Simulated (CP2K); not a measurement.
## Core excitations of 2-formylthiophene

Aim: the absorption lines of gas-phase 2-formylthiophene (O K edge), atom by atom, and how they depend on functional, basis and the core-level correction.

Calculated with CP2K 2026.2; linear-response TDDFT with core-valence separation, all-electron GAPW.

### Step 1. Starting point

Bond lengths: O1–C2 1.229 Å, C2–C3 1.447 Å, C3–C4 1.381 Å, C4–C5 1.426 Å, C5–C6 1.377 Å, C3–S7 1.710 Å, C6–S7 1.710 Å, C2–H8 1.104 Å, C4–H9 1.084 Å, C5–H10 1.083 Å, C6–H11 1.082 Å. Angles: O1–C2–C3 126.6°, O1–C2–H8 119.0°, C3–C2–H8 114.4°, C2–C3–C4 127.9°, C2–C3–S7 120.4°, C4–C3–S7 111.7°, C3–C4–C5 112.2°, C3–C4–H9 123.8°, C5–C4–H9 124.0°, C4–C5–C6 111.9°, C4–C5–H10 124.7°, C6–C5–H10 123.3°, C5–C6–S7 112.0°, C5–C6–H11 127.9°.

### Step 2. Relaxing the start structure

The start structure is a rough guess, built from the bonding pattern.

run.inp reads:

```
&GLOBAL
  PROJECT mol
  RUN_TYPE GEO_OPT
  PRINT_LEVEL LOW
  PREFERRED_DIAG_LIBRARY SCALAPACK
&END GLOBAL
&MOTION
  &GEO_OPT
    OPTIMIZER BFGS
    MAX_ITER 60
    MAX_FORCE 6.0E-4
    MAX_DR 6.0E-3
    RMS_DR 3.0E-3
  &END GEO_OPT
&END MOTION
&FORCE_EVAL
  &DFT
    BASIS_SET_FILE_NAME BASIS_MOLOPT_UZH
    POTENTIAL_FILE_NAME POTENTIAL_UZH
    CHARGE 0
    &MGRID
      CUTOFF 320
      REL_CUTOFF 40
    &END MGRID
    &SCF
      EPS_SCF 1.0E-6
      MAX_SCF 60
    &END SCF
    &XC
      &XC_FUNCTIONAL PBE
      &END XC_FUNCTIONAL
    &END XC
  &END DFT
  &SUBSYS
    &CELL
      ABC 13 13 13
      PERIODIC XYZ
    &END CELL
    &TOPOLOGY
      &CENTER_COORDINATES
      &END CENTER_COORDINATES
    &END TOPOLOGY
    &COORD
      O     2.875400    1.019500    0.557400
      C     2.141300    0.157300    0.079900
      C     0.694400    0.156200    0.084500
      C    -0.155000   -0.796900   -0.443100
      C    -1.528000   -0.461300   -0.251400
      C    -1.677200    0.734400    0.414900
      S    -0.170300    1.443500    0.804300
      H     2.596100   -0.721000   -0.410700
      H     0.184600   -1.695500   -0.944700
      H    -2.363500   -1.065300   -0.584700
      H    -2.597800    1.229200    0.693600
    &END COORD
    &KIND O
      BASIS_SET TZV2P-MOLOPT-PBE-GTH-q6
      POTENTIAL GTH-PBE-q6
    &END KIND
    &KIND C
      BASIS_SET TZV2P-MOLOPT-PBE-GTH-q4
      POTENTIAL GTH-PBE-q4
    &END KIND
    &KIND S
      BASIS_SET TZV2P-MOLOPT-PBE-GTH-q6
      POTENTIAL GTH-PBE-q6
    &END KIND
    &KIND H
      BASIS_SET TZV2P-MOLOPT-PBE-GTH-q1
      POTENTIAL GTH-PBE-q1
    &END KIND
  &END SUBSYS
&END FORCE_EVAL
```

The run is started by

```console
$ OMP_NUM_THREADS=2 cp2k.psmp -i run.inp -o run.out
```

Numbers of over 12 decimals in the logs are rounded to 6 here.

What it wrote:

```text
 [... set-up and first SCF ...]
    19 DIIS/Diag.  0.84E-06    2.0     0.00000064       -57.0206540959 -1.53E-12
  *** SCF run converged in    19 steps ***
  Electronic density on regular grids:        -35.9999999990        0.0000000010
  Core density on regular grids:               35.9999999973       -0.0000000027
  Total charge density on r-space grids:       -0.0000000017
  Total charge density g-space grids:          -0.0000000017
  Overlap energy of the core charge distribution:               2.50934e-06
[...]
Total charge density on r-space grids:        0.0000000555
  Total charge density g-space grids:           0.0000000555
  Overlap energy of the core charge distribution:               2.2105e-06
  Self energy of the core charge distribution:               -137.998399
  Core Hamiltonian energy:                                     39.901904
  Hartree energy:                                              56.880523
  Exchange-correlation energy:                                -15.805944
  Total energy:                                               -57.021914
 ENERGY| Total FORCE_EVAL ( QS ) energy [hartree]            -57.021914
```

It took 6.2 min on 2 threads of Arm Neoverse N1, shared host; peak memory 1.2 GiB; 11 min of CPU time.

The optimisation converged. Bond lengths (Å): O1–C2 1.231, C2–C3 1.455, C3–C4 1.390, C3–S7 1.733, C4–C5 1.413, C5–C6 1.383, C6–S7 1.712, C–H 1.087 to 1.118.

### Step 3. O K edge, PBEh(45%), aug-cc-pVDZ

One atom of each bonding pattern is excited: O1 (bonded to C).

run.inp reads:

```
&GLOBAL
  PROJECT mol
  RUN_TYPE ENERGY
  PRINT_LEVEL LOW
  PREFERRED_DIAG_LIBRARY SCALAPACK
&END GLOBAL
&FORCE_EVAL
  &DFT
    BASIS_SET_FILE_NAME EMSL_BASIS_SETS
    POTENTIAL_FILE_NAME POTENTIAL
    AUTO_BASIS RI_XAS MEDIUM
    CHARGE 0
    &MGRID
      CUTOFF 300
      REL_CUTOFF 50
      NGRIDS 5
    &END MGRID
    &QS
      METHOD GAPW
    &END QS
    &POISSON
      PERIODIC NONE
      PSOLVER WAVELET
    &END POISSON
    &SCF
      SCF_GUESS ATOMIC
      EPS_SCF 1.0E-07
      MAX_SCF 60
    &END SCF
    &XC
      &XC_FUNCTIONAL
        &HYB_GGA_XC_PBEH
          _BETA 0.45
        &END HYB_GGA_XC_PBEH
      &END XC_FUNCTIONAL
      &HF
        FRACTION 0.45
        &MEMORY
          MAX_MEMORY 4800
        &END MEMORY
      &END HF
    &END XC
    &XAS_TDP
      &DONOR_STATES
        DEFINE_EXCITED BY_INDEX
        ATOM_LIST 1
        STATE_TYPES 1s
        N_SEARCH 11
        LOCALIZE
      &END DONOR_STATES
      TAMM_DANCOFF T
      N_EXCITED 30
      GRID O 150 200
      &KERNEL
        RI_REGION 3
        &XC_FUNCTIONAL
          &HYB_GGA_XC_PBEH
            _BETA 0.45
          &END HYB_GGA_XC_PBEH
        &END XC_FUNCTIONAL
        &EXACT_EXCHANGE
          FRACTION 0.45
        &END EXACT_EXCHANGE
      &END KERNEL
    &END XAS_TDP
    &LOCALIZE
    &END LOCALIZE
  &END DFT
  &SUBSYS
    &CELL
      ABC 14 14 14
      PERIODIC NONE
    &END CELL
    &TOPOLOGY
      &CENTER_COORDINATES
      &END CENTER_COORDINATES
    &END TOPOLOGY
    &COORD
      O     2.868112    1.047159    0.556888
      C     2.150984    0.165534    0.083989
      C     0.696489    0.170204    0.098831
      C    -0.152006   -0.792734   -0.434070
      C    -1.518285   -0.476189   -0.257932
      C    -1.687797    0.725269    0.406032
      S    -0.201052    1.467576    0.816464
      H     2.595412   -0.732291   -0.411750
      H     0.217948   -1.688250   -0.930778
      H    -2.345491   -1.093448   -0.600798
      H    -2.624315    1.207172    0.673124
    &END COORD
    &KIND O
      BASIS_SET aug-cc-pVDZ
      POTENTIAL ALL
    &END KIND
    &KIND C
      BASIS_SET aug-cc-pVDZ
      POTENTIAL ALL
    &END KIND
    &KIND S
      BASIS_SET aug-cc-pVDZ
      POTENTIAL ALL
    &END KIND
    &KIND H
      BASIS_SET aug-cc-pVDZ
      POTENTIAL ALL
    &END KIND
  &END SUBSYS
&END FORCE_EVAL
```

What it wrote:

```text
[banner, memory and clock lines left out]
 [... set-up lines ...]
 [... banner ...]
 TOTAL NUMBERS AND MAXIMUM NUMBERS
  Total number of            - Atomic kinds:                                   4
                             - Atoms:                                         11
                             - Shell sets:                                    76
                             - Shells:                                        85
                             - Primitive Cartesian functions:                154
                             - Cartesian basis functions:                    215
                             - Spherical basis functions:                    201
  Maximum angular momentum of the orbital basis functions:                     2
 SCF PARAMETERS         Density guess:                                    ATOMIC
                        max_scf:                                              60
                        max_scf_history:                                       0
                        max_diis:                                              4
                        eps_scf:                                        1.00E-07
                        eps_scf_history:                                0.00E+00
                        eps_diis:                                       1.00E-01
                        eps_eigval:                                     1.00E-05
                        level_shift [a.u.]:                             0.000000
                        Mixing method:                           DIRECT_P_MIXING
                        No outer SCF
 Extrapolation method: initial_guess
 Number of electrons:                                                         58
 Number of occupied orbitals:                                                 29
 Number of molecular orbitals:                                                29
 Number of orbital functions:                                                201
 Number of independent orbital functions:                                    201
 SCF WAVEFUNCTION OPTIMIZATION
  Step     Update method      Time    Convergence         Total energy    Change
     1 P_Mix/Diag. 0.40E+00   33.7     1.59889341      -668.0019786514 -6.68E+02
     2 P_Mix/Diag. 0.40E+00    6.3     0.94818330      -666.9520895591  1.05E+00
     3 P_Mix/Diag. 0.40E+00    6.8     0.55776231      -666.4703137370  4.82E-01
     4 P_Mix/Diag. 0.40E+00    6.1     0.32467605      -666.2363320385  2.34E-01
     5 P_Mix/Diag. 0.40E+00    6.0     0.18882087      -666.1164040559  1.20E-01
     6 P_Mix/Diag. 0.40E+00    6.0     0.10936465      -666.0520643605  6.43E-02
     7 P_Mix/Diag. 0.40E+00    5.8     0.06307017      -666.0163105626  3.58E-02
     8 DIIS/Diag.  0.18E-02    5.9     0.06005453      -665.9959323707  2.04E-02
     9 DIIS/Diag.  0.33E-03    5.9     0.00124653      -665.9670370403  2.89E-02
    10 DIIS/Diag.  0.72E-03    5.9     0.00179670      -665.9670341151  2.93E-06
    11 DIIS/Diag.  0.13E-03    5.9     0.00043895      -665.9670378990 -3.78E-06
    12 DIIS/Diag.  0.24E-04    5.9     0.00005348      -665.9670379885 -8.95E-08
    13 DIIS/Diag.  0.17E-04    5.8     0.00000811      -665.9670379897 -1.20E-09
    14 DIIS/Diag.  0.12E-04    5.9     0.00000667      -665.9670379899 -1.49E-10
    15 DIIS/Diag.  0.16E-05    5.9     0.00000367      -665.9670379899 -7.47E-11
    16 DIIS/Diag.  0.49E-06    5.9     0.00000119      -665.9670379899 -7.16E-12
    17 DIIS/Diag.  0.45E-06    6.0     0.00000043      -665.9670379899  0.00E+00
    18 DIIS/Diag.  0.15E-06    5.9     0.00000026      -665.9670379899 -3.41E-13
    19 DIIS/Diag.  0.11E-06    6.0     0.00000013      -665.9670379899  0.00E+00
    20 DIIS/Diag.  0.97E-07    6.0     0.00000006      -665.9670379899  3.41E-13
  *** SCF run converged in    20 steps ***
  Electronic density on regular grids:        -39.9267816000       18.0732184000
  Core density on regular grids:               58.0000000000       -0.0000000000
  Hard and soft densities (Lebedev):         -256.9565229502     -238.8833044690
  Total Rho_soft + Rho1_hard - Rho1_soft      -58.0000000812
  Total charge density (r-space):              -0.0000000812
  Total Rho_soft + Rho0_soft (g-space):         0.0000000202
  Overlap energy of the core charge distribution:               8.65348e-06
  Self energy of the core charge distribution:               -396.059241
  Core Hamiltonian energy:                                   -269.806086
  Hartree energy:                                             128.641214
  Exchange-correlation energy:                                -11.319682
  Hartree-Fock Exchange energy:                               -27.239343
  GAPW| Exc from hard and soft atomic rho1:                   -23.887167
  GAPW| local Eh = 1 center integrals:                        -66.296742
  Total energy:                                              -665.967038
  !===========================================================================!
  !                              XAS TDP                                      !
  !    Starting TDDFPT driven X-rays absorption spectroscopy calculations     !
  !===========================================================================!
  # Create and initialize the XAS_TDP environment
 LOCALIZE| The spread relative to a set of orbitals is computed
 LOCALIZE| Orbitals to be localized: Those with index between          1 and       11
 LOCALIZE| Spread defined by the Berry phase operator
 LOCALIZE| Optimal unitary transformation generated by Jacobi algorithm
  XAS_TDP| Reference calculation: Restricted Closed-Shell Kohn-Sham
  XAS_TDP| Tamm-Dancoff Approximation (TDA): On
  XAS_TDP| Transition Dipole Representation: VELOCITY
  XAS_TDP| EPS_PGF_XAS: 1.0E-05 (= EPS_PGF_ORB)
  XAS_TDP| EPS_FILTER: 1.0E-10
  XAS_TDP| Radial Grid(s) Info: Kind,  na,  nr
                                   O, 150, 200
  XAS_TDP| RI Region's Radius:  3.00 Ang
  XAS_TDP| XC Kernel Functional(s) used for the kernel:
 [... set-up lines ...]
  XAS_TDP| Exact Exchange Kernel: Yes
  EXACT_EXCHANGE| Scale: 0.450
  EXACT_EXCHANGE| Potential : Coulomb
  EXACT_EXCHANGE| EPS_SCREENING: 1.0E-08
  XAS_TDP| Overlap matrix occupation:  1.00
  # Localizing core orbitals for better identification
    Spread Functional     sum_in -w_i ln(|z_in|^2)    sum_in w_i(1-|z_in|^2)
                          sum_in w_i(1-|z_in|^2)/n
    Initial Spread (Berry) :                 1.5961944019        1.5929791376
                                             0.1448162852
    Localization by iterative Jacobi rotation
    Localization  for spin   1 converged in   1775 iterations
    Spread Functional     sum_in -w_i ln(|z_in|^2)    sum_in w_i(1-|z_in|^2)
                          sum_in w_i(1-|z_in|^2)/n
    Total Spread (Berry) :                   1.3525066472        1.3505311090
                                             0.1227755554
  # Diagonalize localized MOs wrt the KS matrix in the subspace of each excited
    atom for better donor state identification.
  # Assign the relevant subset of the   11  lowest energy MOs to excited atoms
                    Associated    Associated        Distance to   MO spread (Ang^2)
  Spin  MO index    atom index     atom kind    MO center (Ang)   -w_i ln(|z_ij|^2)
     1         2             1             O          1.292E-04           1.498E-02
  # Integrating the xc kernel on the atomic grids ...
      Excited atom, natoms in RI_REGION:
                 1                    4
  # Computing the RI 3-center Coulomb integrals ...
  # Computing the RI 3-center Exchange integrals for batch    1(/   1) of 1 atoms of kind: O
  # Start of calculations for donor state of type 1s for atom   1 of kind O
    The following localized MO(s) have been associated with the donor state(s)
    based on the overlap with the components of a minimal STO basis:
                                             Spin   MO index     overlap(sum)
                                                1          2          0.99613
    The next best overlap for spin 1 is 0.00000 for MO with index    1
    Mulliken population analysis retricted to the associated MO(s) yields:
                                                  Spin  MO index     charge
                                                     1         2      0.996
    Calculations done:
    First singlet XAS excitation energy (eV):                526.126491
  !===========================================================================!
  !     End of TDDFPT driven X-rays absorption spectroscopy calculations      !
  !===========================================================================!
 ENERGY| Total FORCE_EVAL ( QS ) energy [hartree]           -665.967038
```

It took 2.7 min on 2 threads; peak memory 2.3 GiB.

201 basis functions. The leading line of an atom is its first one with 35 % of the strongest within 2.5 eV of its lowest line over the strength cut. The first lines with a strength over 0.0015, states within 0.01 eV together:

```csv
atom,energy (eV),states,"strength, one atom"
O1 (bonded to C),526.13,1,0.0411
,531.43,1,0.0032
,532.39,1,0.0019
,533.02,1,0.0019
,533.20,1,0.0020
,534.40,1,0.0018
,534.64,1,0.0088
```

On this uncorrected scale the thresholds (GW2X ionisation energy less its shift, from the run below) lie at O1 533.0 eV; lines above them are discretised continuum.

Broadened with Gaussians of full width 0.5 eV, alike atoms added (oscillator strength per eV; rows of zeros left out):

```csv
E (eV),sum
525.50,0.001
525.75,0.016
526.00,0.064
526.25,0.065
526.50,0.017
526.75,0.001
531.00,0.001
531.25,0.004
531.50,0.006
531.75,0.003
532.00,0.003
532.25,0.005
532.50,0.004
532.75,0.004
533.00,0.007
533.25,0.006
533.50,0.003
533.75,0.003
534.00,0.005
534.25,0.010
534.50,0.019
534.75,0.017
535.00,0.006
535.25,0.003
535.50,0.004
535.75,0.009
536.00,0.010
536.25,0.005
536.50,0.006
536.75,0.014
```

### Step 4. GW2X correction, O K edge

Changed: GW2X switched on. The orbitals of the earlier run with this functional and basis are copied in, so most of the SCF is skipped.

run.inp, as its differences from that of step 3:

```diff
@@ -25,3 +25,3 @@
     &SCF
-      SCF_GUESS ATOMIC
+      SCF_GUESS RESTART
       EPS_SCF 1.0E-07
@@ -64,2 +64,4 @@
       &END KERNEL
+      &GW2X
+      &END GW2X
     &END XAS_TDP
```

What it wrote:

```text
 [... SCF ...]
 Total energy:                                              -665.967038
 [...]
  # Start of calculations for donor state of type 1s for atom   1 of kind O
    The following localized MO(s) have been associated with the donor state(s)
    based on the overlap with the components of a minimal STO basis:
                                             Spin   MO index     overlap(sum)
                                                1          2          0.99613
    The next best overlap for spin 1 is 0.00000 for MO with index    1
    Mulliken population analysis retricted to the associated MO(s) yields:
                                                  Spin  MO index     charge
                                                     1         2      0.996
    - GW2X correction for donor MO with spin  1 and MO index    2:
                             iteration                convergence (eV)
                                     1                       15.623796
                                     2                        6.089663
                                     3                        0.263210
                                     4                        0.000368
      Final GW2X shift for this donor MO (eV):   4.544692
    Calculations done:
    First singlet XAS excitation energy (eV):                530.671186
    Ionization potentials for XPS (GW2X):                    537.584718
  !===========================================================================!
  !     End of TDDFPT driven X-rays absorption spectroscopy calculations      !
  !===========================================================================!
 ENERGY| Total FORCE_EVAL ( QS ) energy [hartree]           -664.052719
```

Wall time 47 s (2 threads); peak memory 2.4 GiB; 82 s of CPU time.

The closing ENERGY line (-664.053 Ha) differs from the SCF total energy (-665.967 Ha); it is printed after the GW2X step and isn't used here.

Against PBEh(45%) in aug-cc-pVDZ, the leading line moves by +4.54 eV, to 530.67 eV.

```csv
atom,GW2X shift (eV),core ionisation energy (eV),leading line (eV),term value (eV)
O1,4.54,537.58,530.67,6.91
```

### Step 5. Another functional, O K edge

Changed: functional from PBEh(45%) to PBE0.

run.inp, as its differences from that of step 3:

```diff
@@ -32,3 +32,2 @@
         &HYB_GGA_XC_PBEH
-          _BETA 0.45
         &END HYB_GGA_XC_PBEH
@@ -36,3 +35,3 @@
       &HF
-        FRACTION 0.45
+        FRACTION 0.25
         &MEMORY
@@ -57,3 +56,2 @@
           &HYB_GGA_XC_PBEH
-            _BETA 0.45
           &END HYB_GGA_XC_PBEH
@@ -61,3 +59,3 @@
         &EXACT_EXCHANGE
-          FRACTION 0.45
+          FRACTION 0.25
         &END EXACT_EXCHANGE
```

What it wrote:

```text
 [... SCF ...]
 Total energy:                                              -665.928325
 [...]
  # Start of calculations for donor state of type 1s for atom   1 of kind O
    The following localized MO(s) have been associated with the donor state(s)
    based on the overlap with the components of a minimal STO basis:
                                             Spin   MO index     overlap(sum)
                                                1          2          0.99542
    The next best overlap for spin 1 is 0.00000 for MO with index    1
    Mulliken population analysis retricted to the associated MO(s) yields:
                                                  Spin  MO index     charge
                                                     1         2      0.996
    Calculations done:
    First singlet XAS excitation energy (eV):                518.316860
  !===========================================================================!
  !     End of TDDFPT driven X-rays absorption spectroscopy calculations      !
  !===========================================================================!
 ENERGY| Total FORCE_EVAL ( QS ) energy [hartree]           -665.928325
```

Elapsed: 2.5 min, on 2 threads; peak memory 2.3 GiB.

Against PBEh(45%) in aug-cc-pVDZ, the leading line moves by -7.81 eV, to 518.32 eV; the strength of O1's goes from 0.0411 to 0.0317. The next line of O1 over the strength cut lies 3.53 eV higher, against 5.30.

(Part 1 of 2 ends here.)

[Banner, clock and machine lines of the logs are left out without a mark of their own.]

[Logs are printed without paths, hosts, clocks, repeated set-up lines and the standing remarks that a program may print on its own settings, such as how far it seeks lower states.]

[Hosts, paths, dates, database ids (printed as entryN), source tags and the programs' standing remarks are cut or masked in the printed files.]
